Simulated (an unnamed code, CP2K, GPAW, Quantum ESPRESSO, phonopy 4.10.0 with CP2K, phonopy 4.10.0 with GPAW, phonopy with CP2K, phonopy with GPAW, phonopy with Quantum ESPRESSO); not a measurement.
# LiCaBr3 (Pm-3m): modes at Γ in several programs, part 2 of 2

Wanted: relaxed cell and Γ modes of LiCaBr3 (Pm-3m), from more than one program.

Quantum ESPRESSO 7.5; DFT LDA, scalar-relativistic, plane waves, PseudoDojo norm-conserving pseudopotentials (first level; the others are named where they enter).

So far, highest optical zone-centre mode (no LO-TO term) (cm⁻¹): step 5 (from forces to phonons, Quantum ESPRESSO LDA (own cell)) 248.

The structure was built from a prototype and need not be the compound's stable phase.

### 7. Forces on displaced atoms, GPAW LDA (own cell)

Level of this step: DFT LDA, scalar-relativistic, plane waves, GPAW PAW setups (GPAW).

Contents of forces.py:

```python
import os
import numpy as np
from ase.io import read, write
from gpaw import GPAW, PW, FermiDirac
from glob import glob
from ase.parallel import parprint, world

def calculator(label):
    return GPAW(mode=PW(650), xc='LDA', kpts={'size': (4, 4, 4), 'gamma': True}, occupations=FermiDirac(0.01),
                convergence={'forces': 1e-4, 'density': 1e-7}, maxiter=200, txt=label + '.txt')

forces = []
for name in sorted(glob('POSCAR-*')):
    atoms = read(name, format='vasp')
    atoms.calc = calculator(name.replace('POSCAR', 'disp'))
    forces.append(atoms.get_forces())
    parprint(name, 'energy', round(atoms.get_potential_energy(), 6), 'eV  largest force', round(float(abs(forces[-1]).max()), 5), 'eV/A', flush=True)
if world.rank == 0:
    np.save('forces.npy', np.array(forces))
```

Contents of POSCAR:

```
Li Ca Br
 1.0000000000000000
     5.4875431999999975    0.0000000000000000    0.0000000000000000
     0.0000000000000000    5.4875431999999975    0.0000000000000000
     0.0000000000000000    0.0000000000000000    5.4875431999999975
 Li  Ca  Br 
   1   1   3
Direct
  0.0000000000000000  0.0000000000000000  0.0000000000000000
  0.4999999999999999  0.4999999999999999  0.4999999999999999
  0.4999999999999999  0.4999999999999999  0.0000000000000000
  0.4999999999999999  0.0000000000000000  0.4999999999999999
  0.0000000000000000  0.4999999999999999  0.4999999999999999
```

Contents of displace.py:

```python
import phonopy
from phonopy.interface.calculator import read_crystal_structure, write_supercells_with_displacements

cell, info = read_crystal_structure('POSCAR', interface_mode='vasp')
ph = phonopy.Phonopy(cell, supercell_matrix=[1, 1, 1], primitive_matrix='P')
ph.generate_displacements(distance=0.02)
write_supercells_with_displacements('vasp', ph.supercell, ph.supercells_with_displacements)
ph.save('phonopy_disp.yaml')
print(len(ph.supercells_with_displacements), 'displaced supercells of', len(ph.supercell), 'atoms')
```

Launch:

```
python displace.py
mpirun -n 4 gpaw python forces.py
```

What it wrote:

```text
POSCAR-001 energy -18.444829 eV  largest force 0.01396 eV/A
POSCAR-002 energy -18.443564 eV  largest force 0.12045 eV/A
POSCAR-003 energy -18.443936 eV  largest force 0.10776 eV/A
```

Numbers from this step:

| Quantity | Value |
| --- | --- |
| net force left over, by displaced cell | 0, 0, 0 eV/Å |

The largest force components lie between 0.014 and 0.12 eV/Å. The forces are taken at 650 eV, well under the cutoff of the relaxation, so they carry a larger basis error.

### 8. Force constants by phonopy, GPAW LDA (own cell)

Contents of phonons.py:

```python
import numpy as np
import phonopy

ph = phonopy.load('phonopy_disp.yaml', produce_fc=False, is_nac=False)
f = np.load('forces.npy')
ph.forces = f - f.mean(axis=1, keepdims=True)
ph.produce_force_constants()
ph.symmetrize_force_constants()
ph.run_qpoints([[0, 0, 0]])
print('THz', np.round(ph.qpoints.frequencies[0], 3))
ph.set_irreps([0, 0, 0], degeneracy_tolerance=0.05)
ph.show_irreps()
```

Launch:

```
python phonons.py
```

What it wrote:

```text
THz [-5.106 -5.106 -5.106 -0.908 -0.908 -0.908 -0.    -0.    -0.     1.971
  1.971  1.971  7.455  7.455  7.455]

-------------------------------
  Irreducible representations
-------------------------------
q-point: [0. 0. 0.]
Point group: m-3m
Point group at q-point: m-3m

Original rotation matrices:

     1         2         3         4         5         6
 --------  --------  --------  --------  --------  --------
  1  0  0  -1  0  0   0 -1  0   0  1  0  -1  0  0   1  0  0
  0  1  0   0 -1  0   1  0  0  -1  0  0   0 -1  0   0  1  0
  0  0  1   0  0 -1   0  0  1   0  0 -1   0  0  1   0  0 -1

     7         8         9        10        11        12
 --------  --------  --------  --------  --------  --------
  0  1  0   0 -1  0   1  0  0  -1  0  0   0 -1  0   0  1  0
 -1  0  0   1  0  0   0 -1  0   0  1  0  -1  0  0   1  0  0
  0  0  1   0  0 -1   0  0 -1   0  0  1   0  0 -1   0  0  1

    13        14        15        16        17        18
 --------  --------  --------  --------  --------  --------
 -1  0  0   1  0  0   0  1  0   0 -1  0   0  0  1   0  0 -1
  0  1  0   0 -1  0   1  0  0  -1  0  0   1  0  0  -1  0  0
  0  0 -1   0  0  1   0  0 -1   0  0  1   0  1  0   0 -1  0

    19        20        21        22        23        24
 --------  --------  --------  --------  --------  --------
  0  0  1   0  0 -1   0  0  1   0  0 -1   0  0  1   0  0 -1
  0 -1  0   0  1  0  -1  0  0   1  0  0   0  1  0   0 -1  0
  1  0  0  -1  0  0   0 -1  0   0  1  0  -1  0  0   1  0  0

    25        26        27        28        29        30
 --------  --------  --------  --------  --------  --------
  0  0 -1   0  0  1   0  0 -1   0  0  1   0  0 -1   0  0  1
  1  0  0  -1  0  0   0 -1  0   0  1  0  -1  0  0   1  0  0
  0 -1  0   0  1  0  -1  0  0   1  0  0   0  1  0   0 -1  0

    31        32        33        34        35        36
 --------  --------  --------  --------  --------  --------
  0  0 -1   0  0  1   0  1  0   0 -1  0   1  0  0  -1  0  0
[...]
37        38        39        40        41        42
 --------  --------  --------  --------  --------  --------
[...]
43        44        45        46        47        48
 --------  --------  --------  --------  --------  --------
[...]
Transformation matrix:

 1.000  0.000  0.000
 0.000  1.000  0.000
 0.000  0.000  1.000

Rotation matrices after transformation matrix:

     E         i        C4        S4       C4^2       sgh
 --------  --------  --------  --------  --------  --------
[...]
C4        S4       C4^2       sgh       C2        sgd
 --------  --------  --------  --------  --------  --------
[...]
C4^2       sgh       C2        sgd       C3        S6
 --------  --------  --------  --------  --------  --------
[...]
C2        sgd       C3        S6        C4        S4
 --------  --------  --------  --------  --------  --------
[...]
C3        S6        C2        sgd       C3        S6
 --------  --------  --------  --------  --------  --------
[...]
C4        S4        C3        S6        C4        S4
 --------  --------  --------  --------  --------  --------
[...]
0  1  0   0 -1  0   0  0  1   0  0 -1   0  0  1   0  0 -1
  1  0  0  -1  0  0   1  0  0  -1  0  0   0 -1  0   0  1  0

    C3        S6        C2        sgd       C3        S6
 --------  --------  --------  --------  --------  --------
  0 -1  0   0  1  0  -1  0  0   1  0  0   0 -1  0   0  1  0
  0  0  1   0  0 -1   0  0  1   0  0 -1   0  0 -1   0  0  1
 -1  0  0   1  0  0   0  1  0   0 -1  0   1  0  0  -1  0  0

    C2        sgd       C3        S6        C4        S4
 --------  --------  --------  --------  --------  --------
 -1  0  0   1  0  0   0  1  0   0 -1  0   1  0  0  -1  0  0
  0  0 -1   0  0  1   0  0 -1   0  0  1   0  0 -1   0  0  1
  0 -1  0   0  1  0  -1  0  0   1  0  0   0  1  0   0 -1  0

Character table:

  1 (  -5.106): T1u
    ( 3,   0.0) ( 3, 180.0) ( 1,   0.0) ( 1, 180.0) ( 1, 180.0) ( 1,   0.0)
    ( 1,   0.0) ( 1, 180.0) ( 1, 180.0) ( 1,   0.0) ( 1, 180.0) ( 1,   0.0)
    ( 1, 180.0) ( 1,   0.0) ( 1, 180.0) ( 1,   0.0) ( 0,   0.0) ( 0,   0.0)
    ( 1, 180.0) ( 1,   0.0) ( 0,   0.0) ( 0,   0.0) ( 1,   0.0) ( 1, 180.0)
    ( 0,   0.0) ( 0,   0.0) ( 1, 180.0) ( 1,   0.0) ( 0,   0.0) ( 0,   0.0)
    ( 1,   0.0) ( 1, 180.0) ( 0,   0.0) ( 0,   0.0) ( 1,   0.0) ( 1, 180.0)
    ( 0,   0.0) ( 0,   0.0) ( 1, 180.0) ( 1,   0.0) ( 0,   0.0) ( 0,   0.0)
    ( 1, 180.0) ( 1,   0.0) ( 0,   0.0) ( 0,   0.0) ( 1,   0.0) ( 1, 180.0)

  4 (  -0.908): T2u
    ( 3,   0.0) ( 3, 180.0) ( 1, 180.0) ( 1,   0.0) ( 1, 180.0) ( 1,   0.0)
    ( 1, 180.0) ( 1,   0.0) ( 1, 180.0) ( 1,   0.0) ( 1,   0.0) ( 1, 180.0)
    ( 1, 180.0) ( 1,   0.0) ( 1,   0.0) ( 1, 180.0) ( 0,   0.0) ( 0,   0.0)
    ( 1,   0.0) ( 1, 180.0) ( 0,   0.0) ( 0,   0.0) ( 1, 180.0) ( 1,   0.0)
    ( 0,   0.0) ( 0,   0.0) ( 1,   0.0) ( 1, 180.0) ( 0,   0.0) ( 0,   0.0)
    ( 1, 180.0) ( 1,   0.0) ( 0,   0.0) ( 0,   0.0) ( 1, 180.0) ( 1,   0.0)
    ( 0,   0.0) ( 0,   0.0) ( 1,   0.0) ( 1, 180.0) ( 0,   0.0) ( 0,   0.0)
    ( 1,   0.0) ( 1, 180.0) ( 0,   0.0) ( 0,   0.0) ( 1, 180.0) ( 1,   0.0)

  7 (  -0.000): T1u
[...]
10 (   1.971): T1u
[...]
13 (   7.455): T1u
    ( 3,   0.0) ( 3, 180.0) ( 1,   0.0) ( 1, 180.0) ( 1, 180.0) ( 1,   0.0)
    ( 1,   0.0) ( 1, 180.0) ( 1, 180.0) ( 1,   0.0) ( 1, 180.0) ( 1,   0.0)
    ( 1, 180.0) ( 1,   0.0) ( 1, 180.0) ( 1,   0.0) ( 0,   0.0) ( 0,   0.0)
    ( 1, 180.0) ( 1,   0.0) ( 0,   0.0) ( 0,   0.0) ( 1,   0.0) ( 1, 180.0)
    ( 0,   0.0) ( 0,   0.0) ( 1, 180.0) ( 1,   0.0) ( 0,   0.0) ( 0,   0.0)
    ( 1,   0.0) ( 1, 180.0) ( 0,   0.0) ( 0,   0.0) ( 1,   0.0) ( 1, 180.0)
    ( 0,   0.0) ( 0,   0.0) ( 1, 180.0) ( 1,   0.0) ( 0,   0.0) ( 0,   0.0)
    ( 1, 180.0) ( 1,   0.0) ( 0,   0.0) ( 0,   0.0) ( 1,   0.0) ( 1, 180.0)
```

Worked out from the results:

| Item | Value |
| --- | --- |
| highest optical zone-centre mode (no LO-TO term) | 248.7 cm⁻¹ |
| lowest optical zone-centre mode | -170.3 cm⁻¹ |

No LO-TO term; unit eigenvectors of the mass-weighted matrix. The modes at Γ (shares of kinetic energy by element, %) (negative means imaginary):

| mode | frequency (cm⁻¹) | symmetry | Li % | Ca % | Br % |
| --- | --- | --- | --- | --- | --- |
| 1 | -170.3 | T1u | 95 | 0 | 5 |
| 2 | -170.3 | T1u | 95 | 0 | 5 |
| 3 | -170.3 | T1u | 95 | 0 | 5 |
| 4 | -30.3 | T2u | 0 | 0 | 100 |
| 5 | -30.3 | T2u | 0 | 0 | 100 |
| 6 | -30.3 | T2u | 0 | 0 | 100 |
| 7 | 0.0 | T1u | 2 | 14 | 84 |
| 8 | 0.0 | T1u | 2 | 14 | 84 |
| 9 | 0.0 | T1u | 2 | 14 | 84 |
| 10 | 65.7 | T1u | 3 | 26 | 71 |
| 11 | 65.7 | T1u | 3 | 26 | 71 |
| 12 | 65.7 | T1u | 3 | 26 | 71 |
| 13 | 248.7 | T1u | 0 | 60 | 40 |
| 14 | 248.7 | T1u | 0 | 60 | 40 |
| 15 | 248.7 | T1u | 0 | 60 | 40 |

The highest optical mode goes from 247.9 cm⁻¹ in the first level to 248.7 cm⁻¹, in a cell 0.7 % larger.

### 9. The two compared: Quantum ESPRESSO LDA PseudoDojo 66 (own cell) and GPAW LDA 650 (own cell)

Modes are matched by rank at each shared wavevector, so modes of unlike symmetry can be paired where their order differs.

Numbers from this step:

* root-mean-square difference: 0.55 cm⁻¹
* largest difference: 0.8 cm⁻¹

Mode numbers are those of the first run; the acoustic modes at Γ are left out. Frequencies side by side, by row:

| q (reciprocal lattice) | mode | Quantum ESPRESSO LDA PseudoDojo 66 (own cell) (cm⁻¹) | GPAW LDA 650 (own cell) (cm⁻¹) |
| --- | --- | --- | --- |
| 0 0 0 | 1 | -170.8 | -170.3 |
| 0 0 0 | 2 | -170.8 | -170.3 |
| 0 0 0 | 3 | -170.8 | -170.3 |
| 0 0 0 | 4 | -29.92 | -30.29 |
| 0 0 0 | 5 | -29.92 | -30.29 |
| 0 0 0 | 6 | -29.92 | -30.29 |
| 0 0 0 | 10 | 66.22 | 65.74 |
| 0 0 0 | 11 | 66.22 | 65.74 |
| 0 0 0 | 12 | 66.22 | 65.74 |
| 0 0 0 | 13 | 247.9 | 248.7 |
| 0 0 0 | 14 | 247.9 | 248.7 |
| 0 0 0 | 15 | 247.9 | 248.7 |

The largest difference on the solved modes is 0.80 cm⁻¹, 0.32 % of the first level's highest frequency.

### 10. Forces on displaced atoms, CP2K GFN1-xTB

Extended tight binding keeps a minimal basis and fitted matrix elements, to save cost against DFT; its parameters were fitted to molecules.

This step: GFN1-xTB tight binding, periodic (CP2K 2026.2).

Contents of forces.py:

```python
import os
import numpy as np
from ase.io import read, write
from ase.calculators.cp2k import CP2K
from glob import glob

INP = '''&FORCE_EVAL
 &DFT
  &QS
   METHOD xTB
   EPS_DEFAULT 1E-12
   &XTB
    GFN_TYPE 1
    DO_EWALD T
    CHECK_ATOMIC_CHARGES F
   &END
  &END
  &POISSON
   &EWALD
    EWALD_TYPE SPME
    ALPHA 1.0
    GMAX 75
   &END
  &END
  &KPOINTS
   SCHEME MONKHORST-PACK 4 4 4
   GAMMA_CENTERED T
  &END
  &SCF
   EPS_SCF 1E-6
   SCF_GUESS ATOMIC
   ADDED_MOS 10
   &DIAGONALIZATION
   &END
   &MIXING
    METHOD BROYDEN_MIXING
    ALPHA 0.2
    NBUFFER 10
   &END
   &SMEAR
    METHOD FERMI_DIRAC
    ELECTRONIC_TEMPERATURE 300
   &END
  &END
 &END
&END'''

def calculator(label):
    return CP2K(command='mpirun -n 4 cp2k.psmp -s', label=label, xc=None, basis_set=None, basis_set_file=None, potential_file=None,
                pseudo_potential=None, cutoff=None, max_scf=200, poisson_solver=None, stress_tensor=False, print_level='MEDIUM', inp=INP)

forces = []
for name in sorted(glob('POSCAR-*')):
    atoms = read(name, format='vasp')
    atoms.calc = calculator(name.replace('POSCAR', 'disp'))
    forces.append(atoms.get_forces())
    print(name, 'energy', round(atoms.get_potential_energy(), 6), 'eV  largest force', round(float(abs(forces[-1]).max()), 5), 'eV/A', flush=True)
    atoms.calc.close()
np.save('forces.npy', np.array(forces))
```

Contents of POSCAR:

```
Li Ca Br
 1.0000000000000000
     5.4752400000000030    0.0000000000000000    0.0000000000000000
     0.0000000000000000    5.4752400000000030    0.0000000000000000
     0.0000000000000000    0.0000000000000000    5.4752400000000030
 Li  Ca  Br 
   1   1   3
Direct
  0.0000000000000000  0.0000000000000000  0.0000000000000000
  0.5000000000000000  0.5000000000000000  0.5000000000000000
  0.5000000000000000  0.5000000000000000  0.0000000000000000
  0.5000000000000000  0.0000000000000000  0.5000000000000000
  0.0000000000000000  0.5000000000000000  0.5000000000000000
```

displace.py: that of step 7 with these lines changed.

```diff
@@ -5,3 +5,3 @@
 ph = phonopy.Phonopy(cell, supercell_matrix=[1, 1, 1], primitive_matrix='P')
-ph.generate_displacements(distance=0.02)
+ph.generate_displacements(distance=0.03)
 write_supercells_with_displacements('vasp', ph.supercell, ph.supercells_with_displacements)
```

Launch:

```
python displace.py
python forces.py
```

What it wrote:

```text
POSCAR-001 energy -354.356832 eV  largest force 0.00607 eV/A
POSCAR-002 energy -354.353562 eV  largest force 0.2377 eV/A
POSCAR-003 energy -354.354507 eV  largest force 0.21128 eV/A
```

The largest force components lie between 0.0061 and 0.24 eV/Å.

### 11. From forces to phonons, CP2K GFN1-xTB

phonons.py is that of step 8.

Launch:

```
python phonons.py
```

What it wrote:

```text
THz [-2.1   -2.1   -2.1   -0.432 -0.432 -0.432 -0.     0.     0.     2.194
  2.194  2.194  8.527  8.527  8.527]

-------------------------------
  Irreducible representations
-------------------------------
q-point: [0. 0. 0.]
Point group: m-3m
Point group at q-point: m-3m

Original rotation matrices:

     1         2         3         4         5         6
 --------  --------  --------  --------  --------  --------
  1  0  0  -1  0  0   0 -1  0   0  1  0  -1  0  0   1  0  0
  0  1  0   0 -1  0   1  0  0  -1  0  0   0 -1  0   0  1  0
  0  0  1   0  0 -1   0  0  1   0  0 -1   0  0  1   0  0 -1

     7         8         9        10        11        12
 --------  --------  --------  --------  --------  --------
[...]
13        14        15        16        17        18
 --------  --------  --------  --------  --------  --------
[...]
37        38        39        40        41        42
[...]
43        44        45        46        47        48
[...]
Transformation matrix:

 1.000  0.000  0.000
 0.000  1.000  0.000
[...]
C2        sgd       C3        S6        C4        S4
[...]
C3        S6        C2        sgd       C3        S6
[...]
C4        S4        C3        S6        C4        S4
[...]
C3        S6        C2        sgd       C3        S6
 --------  --------  --------  --------  --------  --------
[...]
C2        sgd       C3        S6        C4        S4
 --------  --------  --------  --------  --------  --------
[...]
0  0 -1   0  0  1   0  0 -1   0  0  1   0  0 -1   0  0  1
  0 -1  0   0  1  0  -1  0  0   1  0  0   0  1  0   0 -1  0

Character table:

  1 (  -2.100): T1u
    ( 3,   0.0) ( 3, 180.0) ( 1,   0.0) ( 1, 180.0) ( 1, 180.0) ( 1,   0.0)
    ( 1,   0.0) ( 1, 180.0) ( 1, 180.0) ( 1,   0.0) ( 1, 180.0) ( 1,   0.0)
    ( 1, 180.0) ( 1,   0.0) ( 1, 180.0) ( 1,   0.0) ( 0,   0.0) ( 0,   0.0)
[...]
4 (  -0.432): T2u
[...]
7 (  -0.000): T1u
[...]
10 (   2.194): T1u
[...]
13 (   8.527): T1u
[...]
( 0,   0.0) ( 0,   0.0) ( 1, 180.0) ( 1,   0.0) ( 0,   0.0) ( 0,   0.0)
    ( 1, 180.0) ( 1,   0.0) ( 0,   0.0) ( 0,   0.0) ( 1,   0.0) ( 1, 180.0)
```

Numbers from this step:

```
highest optical zone-centre mode (no LO-TO term) : 284.4 cm⁻¹
lowest optical zone-centre mode                  : -70.05 cm⁻¹
```

No LO-TO term; unit eigenvectors of the mass-weighted matrix. The modes at Γ (shares of kinetic energy by element, %) (negative means imaginary):

| mode | frequency (cm⁻¹) | symmetry | Li % | Ca % | Br % |
| --- | --- | --- | --- | --- | --- |
| 1 | -70.0 | T1u | 87 | 2 | 11 |
| 2 | -70.0 | T1u | 87 | 2 | 11 |
| 3 | -70.0 | T1u | 87 | 2 | 11 |
| 4 | -14.4 | T2u | 0 | 0 | 100 |
| 5 | -14.4 | T2u | 0 | 0 | 100 |
| 6 | -14.4 | T2u | 0 | 0 | 100 |
| 7 | 0.0 | T1u | 2 | 14 | 84 |
| 8 | 0.0 | T1u | 2 | 14 | 84 |
| 9 | 0.0 | T1u | 2 | 14 | 84 |
| 10 | 73.2 | T1u | 11 | 25 | 65 |
| 11 | 73.2 | T1u | 11 | 25 | 65 |
| 12 | 73.2 | T1u | 11 | 25 | 65 |
| 13 | 284.4 | T1u | 0 | 60 | 40 |
| 14 | 284.4 | T1u | 0 | 60 | 40 |
| 15 | 284.4 | T1u | 0 | 60 | 40 |

Displacements in mode 3 (-70.0 cm⁻¹), the largest set to 1:
```
Li1  0.01 -0.83  1.00
Ca2  0.00 -0.05  0.06
Br3  0.00  0.06  0.03
Br4  0.00 -0.02 -0.07
Br5  0.00  0.06 -0.07
```

Displacements in mode 15 (284.4 cm⁻¹), the largest set to 1:
```
Li1  0.00 -0.09 -0.03
Ca2  0.00  1.00  0.34
Br3  0.00  0.04 -0.20
Br4  0.00 -0.58  0.01
Br5  0.00  0.04  0.01
```

The highest optical mode goes from 248 cm⁻¹ in the first level to 284 cm⁻¹ in the same cell, which was relaxed with LDA and not with GFN1-xTB.

### 12. Side by side: Quantum ESPRESSO LDA PseudoDojo 66 (own cell) and CP2K GFN1-xTB

Worked out from the results:

```
root-mean-square difference : 54.24 cm⁻¹
largest difference          : 100.7 cm⁻¹
```

Optical modes, paired by symmetry label. Frequencies side by side, by row:

| q (reciprocal lattice) | mode | Quantum ESPRESSO LDA PseudoDojo 66 (own cell) (cm⁻¹) | CP2K GFN1-xTB (cm⁻¹) |
| --- | --- | --- | --- |
| 0 0 0 | 1 | -170.8 | -70.05 |
| 0 0 0 | 2 | -170.8 | -70.05 |
| 0 0 0 | 3 | -170.8 | -70.05 |
| 0 0 0 | 4 | -29.92 | -14.41 |
| 0 0 0 | 5 | -29.92 | -14.41 |
| 0 0 0 | 6 | -29.92 | -14.41 |
| 0 0 0 | 10 | 66.22 | 73.18 |
| 0 0 0 | 11 | 66.22 | 73.18 |
| 0 0 0 | 12 | 66.22 | 73.18 |
| 0 0 0 | 13 | 247.9 | 284.4 |
| 0 0 0 | 14 | 247.9 | 284.4 |
| 0 0 0 | 15 | 247.9 | 284.4 |

The largest difference on the solved modes is 100.7 cm⁻¹, 41 % of the first level's highest frequency, on a mode that goes from 171i to 70i cm⁻¹.

### 13. All levels side by side

Results are set side by side.

Optical modes at the zone centre, no LO-TO term. Levels:

| level | volume (Å³/atom) | highest (cm⁻¹) | median (cm⁻¹) | lowest optical (cm⁻¹) | imaginary modes |
| --- | --- | --- | --- | --- | --- |
| Quantum ESPRESSO LDA PseudoDojo 66 (own cell) | 32.83 | 247.9 | 18.1 | -170.8 | 6 |
| GPAW LDA 650 (own cell) | 33.05 | 248.7 | 17.7 | -170.3 | 6 |
| CP2K GFN1-xTB | 32.83 | 284.4 | 29.4 | -70 | 6 |

The highest mode spans 247.9 to 284.4 cm⁻¹ over the rows.

### 14. Results

| Quantity | Value |
| --- | --- |
| space group after relaxation | Pm-3m |
| highest and lowest optical mode, Quantum ESPRESSO LDA PseudoDojo 66 (own cell) | 248 and -171 cm⁻¹ |
| highest and lowest optical mode, GPAW LDA 650 (own cell) | 249 and -170 cm⁻¹ |
| highest and lowest optical mode, CP2K GFN1-xTB | 284 and -70 cm⁻¹ |
| highest optical zone-centre mode (no LO-TO term) (first level) | 247.9 cm⁻¹ |

What this shows: With Quantum ESPRESSO LDA the optical modes of LiCaBr3 at the zone centre run from 171i to 248 cm⁻¹, so the structure is a saddle point at this level. Without the LO-TO term the highest polar mode is the transverse one. In the first level's cell, CP2K GFN1-xTB misses Quantum ESPRESSO LDA PseudoDojo 66 by 22 % of its highest frequency (root mean square). Each in its own relaxed cell, GPAW LDA 650 misses Quantum ESPRESSO LDA PseudoDojo 66 by 0.22 % of its highest frequency (root mean square). GPAW LDA 650 (own cell) and CP2K GFN1-xTB stand 22 % apart by the same measure. Imaginary modes count as negative numbers here; near zero a small change of the force constants moves a frequency far, so these shares overstate differences in soft modes and another measure could rank the levels otherwise. Where modes are paired by rank, a crossing of modes can hide larger changes than these shares show. Every level has imaginary modes at the zone centre, so this structure is a saddle point. No LO-TO term was added to the displaced-cell results, so polar modes near Γ lack their splitting. Fitted and semiempirical models are trusted only near the systems that they were fitted to. These are harmonic frequencies at zero temperature: anharmonic shifts and linewidths and thermal expansion are left out. The unnamed code's run uses PAW files made for PBE under another functional. The structure is a hypothetical one, built on a prototype.

[Host names and launcher messages were left out of these logs when they were recorded.]

[Logs are printed without paths, hosts, clocks, repeated set-up lines and the standing remarks that a program may print on its own settings, such as how far it seeks lower states.]

[Hosts, paths, dates, database ids (printed as entryN), source tags and the programs' standing remarks are cut or masked in the printed files.]
